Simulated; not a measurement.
# SiC (F-43m): C_i (4-fold void), q = −2

Aim: the structure, spin and electronic states of C_i (4-fold void) in SiC (F-43m) with charge −2. The model is a cell of 54 host atoms with 1 C put in.

Calculated with an electronic-structure code; plane-wave PAW DFT, r2SCAN; relaxation and single points of a defect supercell at fixed charge in a uniform background.

## (1) The structure

The cell holds 55 atoms: 27 Si and 28 C. Cell: a = 9.242 Å, b = 9.242 Å, c = 9.242 Å, α = 60.0°, β = 60.0°, γ = 60.0°. It derives from SiC (space group F-43m). Nearest the centre at fractional (0.250, 0.917, 0.250): C55 at 0.00 Å, Si21 at 1.89 Å, Si3 at 1.89 Å, Si19 at 1.89 Å, Si33 at 1.89 Å, C4 at 2.18 Å, C20 at 2.18 Å, C2 at 2.18 Å. The cell carries charge −2.

The host's dielectric constants go in as inputs: 7.06 for the electrons alone, 10.43 with the ions, computed on the host (DFPT, PBEsol, on the r2SCAN cell), and a cell off the functional's own equilibrium shifts the ionic part.

The cell's shortest repeat is 9.2 Å.

Spin is on, and the cell's moment is fixed at 2 μB.

## (2) Geometry, r2SCAN

Random displacements of about 0.05 Å break the site symmetry at the start, so that the relaxation can reach a distorted minimum if there is one. Forces are taken on a 2×2×2 shifted mesh. The cell holds 2 electrons more than the neutral one, with a uniform background that keeps it neutral on the whole. The moment is locked at 2 μB to get this spin state; other moments, where tried, are runs of their own.

Input file qm2_M2.relax/input.yaml:

```yaml
crystal:
  lattice:
    - [0.0, 6.53488873, 6.53488873]
    - [6.53488873, 0.0, 6.53488873]
    - [6.53488873, 6.53488873, 0.0]
  atoms:
    - { symbol: Si, position: [0.0, 0.0, 0.0] }
    - { symbol: C, position: [0.08333333, 0.08333333, 0.08333333] }
    - { symbol: Si, position: [0.0, 0.0, 0.33333333] }
    - { symbol: C, position: [0.08333333, 0.08333333, 0.41666667] }
    - { symbol: Si, position: [0.0, 0.0, 0.66666667] }
    - { symbol: C, position: [0.08333333, 0.08333333, 0.75] }
    - { symbol: Si, position: [0.0, 0.33333333, 0.0] }
    - { symbol: C, position: [0.08333333, 0.41666667, 0.08333333] }
    - { symbol: Si, position: [0.0, 0.33333333, 0.33333333] }
    - { symbol: C, position: [0.08333333, 0.41666667, 0.41666667] }
    - { symbol: Si, position: [0.0, 0.33333333, 0.66666667] }
    - { symbol: C, position: [0.08333333, 0.41666667, 0.75] }
    - { symbol: Si, position: [0.0, 0.66666667, 0.0] }
    - { symbol: C, position: [0.08333333, 0.75, 0.08333333] }
    - { symbol: Si, position: [0.0, 0.66666667, 0.33333333] }
    - { symbol: C, position: [0.08333333, 0.75, 0.41666667] }
    - { symbol: Si, position: [0.0, 0.66666667, 0.66666667] }
    - { symbol: C, position: [0.08333333, 0.75, 0.75] }
    - { symbol: Si, position: [0.33333333, 0.0, 0.0] }
    - { symbol: C, position: [0.41666667, 0.08333333, 0.08333333] }
    - { symbol: Si, position: [0.33333333, 0.0, 0.33333333] }
    - { symbol: C, position: [0.41666667, 0.08333333, 0.41666667] }
    - { symbol: Si, position: [0.33333333, 0.0, 0.66666667] }
    - { symbol: C, position: [0.41666667, 0.08333333, 0.75] }
    - { symbol: Si, position: [0.33333333, 0.33333333, 0.0] }
    - { symbol: C, position: [0.41666667, 0.41666667, 0.08333333] }
    - { symbol: Si, position: [0.33333333, 0.33333333, 0.33333333] }
    - { symbol: C, position: [0.41666667, 0.41666667, 0.41666667] }
    - { symbol: Si, position: [0.33333333, 0.33333333, 0.66666667] }
    - { symbol: C, position: [0.41666667, 0.41666667, 0.75] }
    - { symbol: Si, position: [0.33333333, 0.66666667, 0.0] }
    - { symbol: C, position: [0.41666667, 0.75, 0.08333333] }
    - { symbol: Si, position: [0.33333333, 0.66666667, 0.33333333] }
    - { symbol: C, position: [0.41666667, 0.75, 0.41666667] }
    - { symbol: Si, position: [0.33333333, 0.66666667, 0.66666667] }
    - { symbol: C, position: [0.41666667, 0.75, 0.75] }
    - { symbol: Si, position: [0.66666667, 0.0, 0.0] }
    - { symbol: C, position: [0.75, 0.08333333, 0.08333333] }
    - { symbol: Si, position: [0.66666667, 0.0, 0.33333333] }
    - { symbol: C, position: [0.75, 0.08333333, 0.41666667] }
    - { symbol: Si, position: [0.66666667, 0.0, 0.66666667] }
    - { symbol: C, position: [0.75, 0.08333333, 0.75] }
    - { symbol: Si, position: [0.66666667, 0.33333333, 0.0] }
    - { symbol: C, position: [0.75, 0.41666667, 0.08333333] }
    - { symbol: Si, position: [0.66666667, 0.33333333, 0.33333333] }
    - { symbol: C, position: [0.75, 0.41666667, 0.41666667] }
    - { symbol: Si, position: [0.66666667, 0.33333333, 0.66666667] }
    - { symbol: C, position: [0.75, 0.41666667, 0.75] }
    - { symbol: Si, position: [0.66666667, 0.66666667, 0.0] }
    - { symbol: C, position: [0.75, 0.75, 0.08333333] }
    - { symbol: Si, position: [0.66666667, 0.66666667, 0.33333333] }
    - { symbol: C, position: [0.75, 0.75, 0.41666667] }
    - { symbol: Si, position: [0.66666667, 0.66666667, 0.66666667] }
    - { symbol: C, position: [0.75, 0.75, 0.75] }
    - { symbol: C, position: [0.25, 0.916667, 0.25] }
  host:
    repeats: [3, 3, 3]
    atoms:
      - { symbol: Si, position: [0.0, 0.0, 0.0] }
      - { symbol: C, position: [0.25, 0.25, 0.25] }
total_charge: -2
basis:
  ecutwfc: 500
  xc_grid: 2
hamiltonian:
  xc: r2scan
  pseudopotentials: { kind: paw, paw: { folder: soft_1 } }
kpoints:
  mp_grid: { grid: [2, 2, 2], shift: [0.5, 0.5, 0.5] }
magnetization:
  spin_polarized: true
  initial_magnetization: 2
  spin_locking: { lock_magnetization: hard }
scf:
  occupations: { method: fixed }
  max_iter: 100
output:
  forces: true
  charged_corrections:
    epsilon: 7.06
    static_epsilon: 10.43
    defect_position: [0.25, 0.916667, 0.25]
relax:
  f_tol: 0.02
  max_steps: 80
  random_displacement: { amplitude: 0.05, seed: 3599 }
checkpoint:
  write: "../qm2_M2.relax.run"
  compress: false
  write_wavefunctions: true
  write_every: 100000
```

Started as:

```sh
$ dft run input.yaml --threads 4 --pin off --max-ram 7536MiB --backend cpu --events-out ev --progress --plain --runs-dir out
```

Numbers of over 12 decimals in the logs are rounded to 6 here.

Log:

```text
[... repeated set-up lines and file paths are left out, and long positions are rounded to six places ...]
Warning: This run holds its total moment fixed (magnetization.spin_locking.lock_magnetization: hard) and mixes its density by anderson or broyden (scf.mixing.algorithm, typed or taken by auto). [...]
Engine: dft, aarch64-unknown-linux-gnu
Pseudopotentials: kind: paw
Pseudopotential: Si, paw, valence charge 4, recommended cutoff 500 eV (meta_gga), soft_1/Si.paw
Pseudopotential: C, paw, valence charge 4, recommended cutoff 500 eV (meta_gga), soft_1/C.paw
Functional definition: r2SCAN
  parameter k0 = 0.174
  parameter k1 = 0.065
  parameter a1 = 4.9479
  exchange = r2scan_x(k0 = k0, k1 = k1, a1 = a1)
  correlation = r2scan_c
Crystal: 55 atoms, lattice volume = 558.142 Å³
Basis set: ecut = 500 eV, 14163 PW (Γ), exchange–correlation on 144×144×144 points (8 copies of the dense FFT grid, shifted against one another)
Bands: 167, of which v1, the nominal top of the filled ones, is band 111 counted from 1 (110 counted from 0)
Symmetry: 1 space group operations
k-points: 4 of 8 (time reversal used)
Non-local potential: Si, projectors of the file, l = 0: 2, l = 1: 2, l = 2: 1
Non-local potential: C, projectors of the file, l = 0: 2, l = 1: 2, l = 2: 1
PAW form: soft (Blöchl's): semilocal exchange-correlation on the pseudo side does not see the compensation charge
PAW frozen core: Si, regenerated for the run's functional (the file was generated under x = pbe(κ = 0.804, μ = 0.219515), c = pbe(β = 0.066725))
PAW frozen core: C, regenerated for the run's functional (the file was generated under x = pbe(κ = 0.804, μ = 0.219515), c = pbe(β = 0.066725))
PAW one-centre angular grid: Si, 302 points (default); XC on 160 Gauss nodes
PAW one-centre angular grid: C, 302 points (default); XC on 219 of its mesh's 2255 points in the sphere
Initial density: superposition of atomic densities (chi_scale 0.1, normalization cell)
Starting moments: Σ|m| = 2 μB on 55 of 55 sites
Initial wavefunctions: pseudopotential atomic-orbital guess
Functional: x = r2scan, c = r2scan; τ floored in thin density (d = 2e-4 eV/Å³)
SCF iter   1: F=—  HF=-24316.614330 eV  |F-HF|=—  |Δ(HF+E_count)|=         —  Δρ=7.33e-2 (↑7.33e-2 ↓7.03e-2)  dr2=1.46e2  dr2_τ=3.94e0  dr2_m=4.42e-1  M=2.000 μB ∫|m|=2.004 μB  β_m=1.20  ethr=3.10e-3  ⟨swp⟩=5.0  Hψ=4679  notcnv=0  defer=416
preconditioner: auto → Resta (q_TF=auto, 2.340 Å⁻¹)  ε∞=3.9  [insulator: Δε(μ)=0.230 eV  Ē_g=13.641 eV  n_scr=112 (ndim 8)  ℏωp=23.4 eV  f_vac=0.000  ε∞_Penn≈3.9]
spin=Collinear: Resta preconditioning applied to the charge; magnetization (m = ρ↑ − ρ↓) channel mixes plain (no charge-response kernel on spin).
SCF iter   2: F=—  HF=-24289.593461 eV  |F-HF|=—  |Δ(HF+E_count)|=    2.70e1  Δρ=4.17e-2 (↑4.14e-2 ↓4.17e-2)  dr2=4.65e1  dr2_τ=1.95e-1  dr2_m=9.96e-3  M=2.000 μB ∫|m|=2.143 μB  β_m=1.20  ethr=3.10e-3  ⟨swp⟩=3.5  Hψ=2370  notcnv=0  defer=425  κ⁻¹=1.0e0(r=1)
SCF iter   3: F=—  HF=-24281.743625 eV  |F-HF|=—  |Δ(HF+E_count)|=    7.85e0  Δρ=1.68e-2 (↑1.68e-2 ↓1.65e-2)  dr2=5.73e0  dr2_τ=2.29e-2  dr2_m=3.18e-2  M=2.000 μB ∫|m|=2.224 μB  β_m=1.20  ethr=3.10e-3  ⟨swp⟩=3.1  Hψ=2132  notcnv=0  defer=423  κ⁻¹=6.0e-2(r=2)
SCF iter   4: F=—  HF=-24281.872701 eV  |F-HF|=—  |Δ(HF+E_count)|=   1.29e-1  Δρ=1.14e-2 (↑1.14e-2 ↓1.13e-2)  dr2=1.85e0  dr2_τ=1.69e-2  dr2_m=2.94e-3  M=2.000 μB ∫|m|=2.294 μB  β_m=1.20  ethr=2.58e-3  ⟨swp⟩=2.6  Hψ=1542  notcnv=0  defer=423  κ⁻¹=3.3e-2(r=3)
SCF iter   5: F=—  HF=-24282.084295 eV  |F-HF|=—  |Δ(HF+E_count)|=   2.12e-1  Δρ=6.84e-3 (↑6.84e-3 ↓6.76e-3)  dr2=6.04e-1  dr2_τ=3.45e-3  dr2_m=5.29e-4  M=2.000 μB ∫|m|=2.356 μB  β_m=1.20  ethr=8.35e-4  ⟨swp⟩=2.6  Hψ=1609  notcnv=0  defer=432  κ⁻¹=1.8e-3(r=4)
SCF iter   6: F=—  HF=-24282.179933 eV  |F-HF|=—  |Δ(HF+E_count)|=   9.56e-2  Δρ=1.28e-3 (↑1.18e-3 ↓1.28e-3)  dr2=2.29e-2  dr2_τ=2.52e-4  dr2_m=3.13e-4  M=2.000 μB ∫|m|=2.354 μB  β_m=1.20  ethr=2.72e-4  ⟨swp⟩=3.0  Hψ=1581  notcnv=0  defer=431  κ⁻¹=2.8e-4(r=5)
SCF iter   7: F=—  HF=-24282.186546 eV  |F-HF|=—  |Δ(HF+E_count)|=   6.61e-3  Δρ=5.71e-4 (↑5.71e-4 ↓5.70e-4)  dr2=4.32e-3  dr2_τ=3.42e-5  dr2_m=1.49e-5  M=2.000 μB ∫|m|=2.356 μB  β_m=1.20  ethr=1.03e-5  ⟨swp⟩=2.9  Hψ=1794  notcnv=0  defer=432  κ⁻¹=2.2e-5(r=6)
SCF iter   8: F=—  HF=-24282.187111 eV  |F-HF|=—  |Δ(HF+E_count)|=   5.65e-4  Δρ=2.84e-4 (↑2.84e-4 ↓2.72e-4)  dr2=9.54e-4  dr2_τ=9.24e-6  dr2_m=1.95e-5  M=2.000 μB ∫|m|=2.357 μB  β_m=1.20  ethr=1.95e-6  ⟨swp⟩=2.5  Hψ=1941  notcnv=0  defer=432  κ⁻¹=5.3e-6(r=7)
SCF iter   9: F=—  HF=-24282.187501 eV  |F-HF|=—  |Δ(HF+E_count)|=   3.90e-4  Δρ=1.23e-4 (↑1.23e-4 ↓1.21e-4)  dr2=1.94e-4  dr2_τ=1.45e-6  dr2_m=1.77e-6  M=2.000 μB ∫|m|=2.357 μB  β_m=1.20  ethr=4.30e-7  ⟨swp⟩=2.0  Hψ=1828  notcnv=0  defer=432  κ⁻¹=1.4e-6(r=8)
SCF iter  10: F=—  HF=-24282.187601 eV  |F-HF|=—  |Δ(HF+E_count)|=   1.00e-4  Δρ=3.35e-5 (↑3.35e-5 ↓3.30e-5)  dr2=2.42e-5  dr2_τ=2.31e-7  dr2_m=1.19e-6  M=2.000 μB ∫|m|=2.358 μB  β_m=1.20  ethr=8.73e-8  ⟨swp⟩=2.0  Hψ=1826  notcnv=0  defer=432  κ⁻¹=5.3e-7(r=8)
SCF iter  11: F=-24282.187605 eV  HF=-24282.187607 eV  |F-HF|=1.95e-6  |Δ(HF+E_count)|=   5.66e-6  Δρ=1.47e-5 (↑1.47e-5 ↓1.43e-5)  dr2=3.55e-6  dr2_τ=2.44e-8  dr2_m=6.45e-8  M=2.000 μB ∫|m|=2.359 μB  ethr=4.50e-9  ⟨swp⟩=4.0  Hψ=3785  notcnv=0
SCF 1 converged in 11 iterations: F = -24282.187605 eV  dr2 = 3.55e-6
  greatest PAW one-centre occupation: 0.786 electrons in one spin orbital (limit 2), on the C atom at site 54 (counted from 0), in its partial waves of l = 0
relax step   1: F+E_penalty+E_count = -24282.18760516 eV  Δ(F+E_penalty+E_count) = +0.000e0 eV  max|allowed force component| = 3.736e0 eV/Å  Δτ_max = 0.0000 Å  (11 SCF iters, dr2 threshold 1.00e-5 eV, accepted)
[... the SCF cycles and remarks between the steps are left out from here to the last step ...]
relax step   2: F+E_penalty+E_count = -24284.21148107 eV  Δ(F+E_penalty+E_count) = -2.024e0 eV  max|allowed force component| = 2.213e0 eV/Å  Δτ_max = 0.0803 Å  (7 SCF iters, dr2 threshold 1.00e-4 eV, accepted)
relax step   3: F+E_penalty+E_count = -24284.80391340 eV  Δ(F+E_penalty+E_count) = -5.924e-1 eV  max|allowed force component| = 1.673e0 eV/Å  Δτ_max = 0.2000 Å  (9 SCF iters, dr2 threshold 1.00e-4 eV, accepted)
relax step   4: F+E_penalty+E_count = -24285.24094507 eV  Δ(F+E_penalty+E_count) = -4.370e-1 eV  max|allowed force component| = 2.160e0 eV/Å  Δτ_max = 0.2000 Å  (8 SCF iters, dr2 threshold 1.00e-4 eV, accepted)
[...]
relax step  12: F+E_penalty+E_count = -24287.03854982 eV  Δ(F+E_penalty+E_count) = -7.080e-2 eV  max|allowed force component| = 6.280e-1 eV/Å  Δτ_max = 0.1279 Å  (7 SCF iters, dr2 threshold 1.00e-4 eV, accepted)
relax step  13: F+E_penalty+E_count = -24287.06852344 eV  Δ(F+E_penalty+E_count) = -2.997e-2 eV  max|allowed force component| = 3.091e-1 eV/Å  Δτ_max = 0.0724 Å  (7 SCF iters, dr2 threshold 1.00e-4 eV, accepted)
relax step  14: F+E_penalty+E_count = -24287.07078165 eV  Δ(F+E_penalty+E_count) = -2.258e-3 eV  max|allowed force component| = 1.772e-2 eV/Å  Δτ_max = 0.0075 Å  (4 SCF iters, dr2 threshold 2.32e-5 eV, accepted)
iter 1 solved again at ethr=8.77e-9 eV; its pass at ethr=3.10e-3 eV (dr2=1.95e-5 eV) is discarded
SCF iter   1: F=—  HF=-24287.070786 eV  |F-HF|=—  |Δ(HF+E_count)|=         —  Δρ=3.19e-5 (↑3.16e-5 ↓3.19e-5)  dr2=1.95e-5  dr2_τ=9.27e-8  dr2_m=5.56e-8  M=2.000 μB ∫|m|=2.098 μB  β_m=1.20  ethr=8.77e-9  ⟨swp⟩=1.0  Hψ=3144  notcnv=0  defer=432
SCF iter   2: F=—  HF=-24287.070786 eV  |F-HF|=—  |Δ(HF+E_count)|=   3.53e-7  Δρ=2.34e-5 (↑2.31e-5 ↓2.34e-5)  dr2=9.09e-6  dr2_τ=3.86e-8  dr2_m=1.12e-8  M=2.000 μB ∫|m|=2.098 μB  β_m=1.20  ethr=8.77e-9  ⟨swp⟩=2.0  Hψ=962  notcnv=0  defer=432  κ⁻¹=1.0e0(r=1)
SCF iter   3: F=—  HF=-24287.070787 eV  |F-HF|=—  |Δ(HF+E_count)|=   1.15e-6  Δρ=1.04e-5 (↑1.02e-5 ↓1.04e-5)  dr2=1.63e-6  dr2_τ=8.55e-9  dr2_m=3.02e-9  M=2.000 μB ∫|m|=2.098 μB  β_m=1.20  ethr=4.09e-9  ⟨swp⟩=2.0  Hψ=1717  notcnv=0  defer=432  κ⁻¹=3.5e-2(r=2)
SCF iter   4: F=—  HF=-24287.070788 eV  |F-HF|=—  |Δ(HF+E_count)|=   5.04e-7  Δρ=2.28e-6 (↑2.28e-6 ↓2.27e-6)  dr2=1.01e-7  dr2_τ=1.18e-9  dr2_m=1.29e-9  M=2.000 μB ∫|m|=2.098 μB  β_m=1.20  ethr=4.50e-11  ⟨swp⟩=3.0  Hψ=4677  notcnv=0  κ⁻¹=4.3e-3(r=3)
SCF iter   5: F=-24287.070788 eV  HF=-24287.070788 eV  |F-HF|=5.26e-9  |Δ(HF+E_count)|=   1.85e-8  Δρ=1.30e-6 (↑1.30e-6 ↓1.28e-6)  dr2=2.91e-8  dr2_τ=1.41e-10  dr2_m=7.07e-11  M=2.000 μB ∫|m|=2.098 μB  ethr=4.50e-11  ⟨swp⟩=4.0  Hψ=3172  notcnv=0
SCF 15 converged in 5 iterations: F = -24287.070788 eV  dr2 = 2.91e-8
relax step  15: F+E_penalty+E_count = -24287.07078754 eV  Δ(F+E_penalty+E_count) = -5.886e-6 eV  max|allowed force component| = 1.793e-2 eV/Å  Δτ_max = 0.0000 Å  (5 SCF iters, accepted)
NSCF: frozen V_eff on 4 k-points
the band table was solved once a step of the walk had ended and its energy, with any forces and stress, was formed, with the checks that follow a solve (7646 applications of the Hamiltonian). They found nothing against the state; [...]
iter 1 solved again at ethr=1.31e-11 eV; its pass at ethr=3.10e-3 eV (dr2=2.91e-8 eV) is discarded
SCF iter   1: F=—  HF=-24287.070788 eV  |F-HF|=—  |Δ(HF+E_count)|=         —  Δρ=1.30e-6 (↑1.30e-6 ↓1.28e-6)  dr2=2.91e-8  dr2_τ=1.41e-10  dr2_m=7.09e-11  M=2.000 μB ∫|m|=2.098 μB  β_m=1.20  ethr=1.31e-11  ⟨swp⟩=1.0  Hψ=3736  notcnv=0
SCF iter   2: F=-24287.070788 eV  HF=-24287.070788 eV  |F-HF|=5.81e-9  |Δ(HF+E_count)|=   4.69e-9  Δρ=9.52e-7 (↑9.52e-7 ↓9.51e-7)  dr2=1.45e-8  dr2_τ=8.03e-11  dr2_m=5.64e-12  M=2.000 μB ∫|m|=2.098 μB  ethr=1.31e-11  ⟨swp⟩=3.0  Hψ=2657  notcnv=0
SCF 16 converged in 2 iterations: F = -24287.070788 eV  dr2 = 1.45e-8
NSCF: frozen V_eff on 4 k-points
the band table was solved once a step of the walk had ended and its energy, with any forces and stress, was formed, with the checks that follow a solve (4996 applications of the Hamiltonian). They found nothing against the state; [...]
SCF converged after 2 iterations
Stability not checked: this state was not tested for a lower state beside it, because the mixer in use, unlike msr1, does not test its closes by its own steps (another_mixer; see scf.mixing.algorithm and scf.lower_state_search)
Magnetization: 2.0000 μB (112.0000 up, 110.0000 down)
Absolute magnetization: 2.1018 μB (∫|ρ↑−ρ↓|, with the PAW one-centre terms)
Spin contamination: 0.0101 ħ² per cell (⟨S²⟩ above its minimum at these occupations)
Per-site moments (μB) at R_I (Å): [(0.00956605, 0.747558), (0.037945, 0.747558), (0.00828163, 0.695116), [... 52 left out ...]
Free energy (F): -24287.070788 eV
Harris-Foulkes:  -24287.070788 eV  (|F-HF|=5.81e-9)
Internal energy: -24287.070788 eV  (E = F + TS)
E sigma→0 (E₀):  -24287.070788 eV
Fermi energy:    11.933047 (↑ 11.955108, ↓ 11.024882) eV
--- Per-component energies (eV) ---
  E_band       = 738.718395
  E_kinetic    = 3762.481650
  E_local      = -2692.559884  (includes V_loc(G=0)·N_el)
  E_nonlocal   = 1223.540118
  E_hartree    = 921.587511
  E_xc         = -2814.782203
  E_vxc        = -3287.021787  (∫ρ·V_xc dr)
  E_paw        = -16843.061408  (= ΣΔE_a)
  E_vpaw       = -264.836806  (= ΣTr[D̂ρ^β])
  E_aug_tail   = 0.000397  (compensation charges beyond the density's cutoff)
  E_vtau       = 153.939742  (kinetic-family band-sum trace: ∫τ·v_τ [+ j·A + Jᵃ·Aᵃ] dr)
  E_ewald      = -7841.519607
  E_core_change = -2.757362  (= ΣΔE_core)
  E_smearing   = -0.000000  (= −TS)
  E_closure    = -0.000000  (closes the sum)
  E_deformation_potential = -36.594934  (in the stress; not in F)
  Σ components = -24287.070788   (vs F -24287.070788, Δ=0.00e0)
--- Forces (eV/Å), atoms counted from 1 ---
  atom   1  Si     0.00383876    -0.00341745     0.00425444
  atom   2  C     -0.00522691    -0.01645328    -0.00739554
  atom   3  Si     0.00819498    -0.00588690     0.00776595
  atom   4  C      0.01796499     0.00947327    -0.01469132
  [... 11 atoms left out ...]
  atom  16  C      0.01055917     0.00661250    -0.00475823
  [... 2 atoms left out ...]
  atom  19  Si     0.00448281    -0.00360574     0.01115698
  atom  20  C     -0.00591537     0.00502685    -0.00273520
  atom  21  Si     0.01183412    -0.00346560     0.00745939
  [... 11 atoms left out ...]
  atom  33  Si    -0.00277843    -0.00407144    -0.00400558
  atom  34  C     -0.00531860     0.00636803     0.00074835
  [... 20 atoms left out ...]
  atom  55  C     -0.01129709    -0.00361789     0.01326547
  max |Σ_I F_I| component: 2.33e-3 eV/Å
--- Charged-cell corrections in eV (Makov–Payne, q = -2.000 e, ε = 10.430) ---
  F (periodic)     = -24287.070788  (uncorrected; the corrections below are reported, never added to it)
  E_corr1          = +0.968625  (monopole, q²α_M/2εL)
  F Makov-Payne    = -24286.102163  (F + E_corr1; no measured alignment; for a localised charge, not one spread in a band: unchecked)
  no potential alignment in this run, which stands beside a crystal: run the host's input off dft write-host-input, and read the two finished runs by dft place-levels (neither reads a slab, a wire or a sheet, whose cell leaves a vacuum)
--- Band table (eV; the first three rows and the last of 8) ---
  k-point 0 ↑: bands = ["-6.9832", "-6.1398", "-5.4707", "-4.9286", [... 159 left out ...] "18.3564", "18.5457", "18.5993", "18.7138"]
  k-point 1 ↑: bands = ["-6.7945", "-6.1510", "-5.8515", "-5.4392", [... 159 left out ...] "18.1961", "18.2916", "18.3775", "18.4437"]
  [... further k-points left out ...]
--- Relaxed structure (15 steps of the walk, 15 accepted, 0 SCFs on fresh bases) ---
  F+E_penalty+E_count = -24287.07078754 eV   max|allowed force component| = 1.793e-2 eV/Å
  atoms:
    - { symbol: Si, position: [0.001347, -0.002963, -0.006604] }
    - { symbol: C, position: [0.083081, 0.082749, 0.065976] }
    - { symbol: Si, position: [-0.012130, -0.023002, 0.310494] }
    - { symbol: C, position: [0.098735, 0.109146, 0.441617] }
    [... 11 atoms left out ...]
    - { symbol: C, position: [0.083116, 0.732435, 0.415719] }
    [... 2 atoms left out ...]
    - { symbol: Si, position: [0.332235, 0.000464, 0.001197] }
    - { symbol: C, position: [0.423505, 0.084226, 0.077631] }
    - { symbol: Si, position: [0.340315, -0.003500, 0.329719] }
    [... 11 atoms left out ...]
    - { symbol: Si, position: [0.332249, 0.668057, 0.333647] }
    - { symbol: C, position: [0.423701, 0.744420, 0.417309] }
    [... 20 atoms left out ...]
    - { symbol: C, position: [0.128079, 1.011451, 0.346444] }
```

Elapsed: 14 min, on 4 threads of Arm Neoverse V1, shared host; peak memory 3.3 GiB.

Relaxation path:

```tsv
step	energy less that of the first step (eV)	largest force component (eV/Å)
1	0.0000	3.7358
2	-2.0239	2.2129
3	-2.6163	1.6726
4	-3.0533	2.1605
5	-3.4043	1.8091
6	-3.7088	0.8359
7	-3.8608	0.5429
8	-4.1140	1.3546
9	-4.4403	1.2976
10	-4.7591	0.7863
11	-4.7801	0.7223
12	-4.8509	0.6280
13	-4.8809	0.3091
14	-4.8832	0.0177
15	-4.8832	0.0179
```

The atoms that moved most (Å, from the sites as typed, ahead of the random displacement, the mean shift of all atoms taken out):

```tsv
atom	dx	dy	dz	length
C55	1.252	-0.167	-0.180	1.275
C4	0.334	0.263	0.267	0.502
Si3	-0.298	-0.229	-0.232	0.441
C16	-0.119	-0.008	-0.118	0.168
C2	-0.115	-0.116	-0.008	0.164
Si9	0.061	0.022	0.062	0.090
Si5	0.061	0.061	0.025	0.089
Si15	-0.062	-0.014	-0.036	0.073
```

The largest force component ends at 0.0179 eV/Å, within the tolerance of 0.02 eV/Å. The energy fell by 4.88 eV, counted from the randomly displaced start.

Neighbours of C55 at the end:

```tsv
atom	distance (Å)
C4	1.405
Si3	1.685
Si21	1.827
C16	2.527
C2	2.534
Si5	2.613
Si9	2.626
C34	2.723
C20	2.731
```

Among the bonds that opened: C4–Si3 1.89 to 2.83 Å.

Among the atoms that came to bonding distance: C4–C55 1.40 Å (from 2.18).

[end of part 1 of 2]

[Logs are printed without paths, hosts, clocks, repeated set-up lines and the standing remarks that a program may print on its own settings, such as how far it seeks lower states.]

[Hosts, paths, dates, database ids (printed as entryN), source tags and the programs' standing remarks are cut or masked in the printed files.]

[A defect's name tells the site on which it was built; relaxed atoms can leave that site.]

[For some hosts the program warned that the k-mesh of the response run may be too coarse for force constants and the static dielectric constant; such warnings are not shown here.]
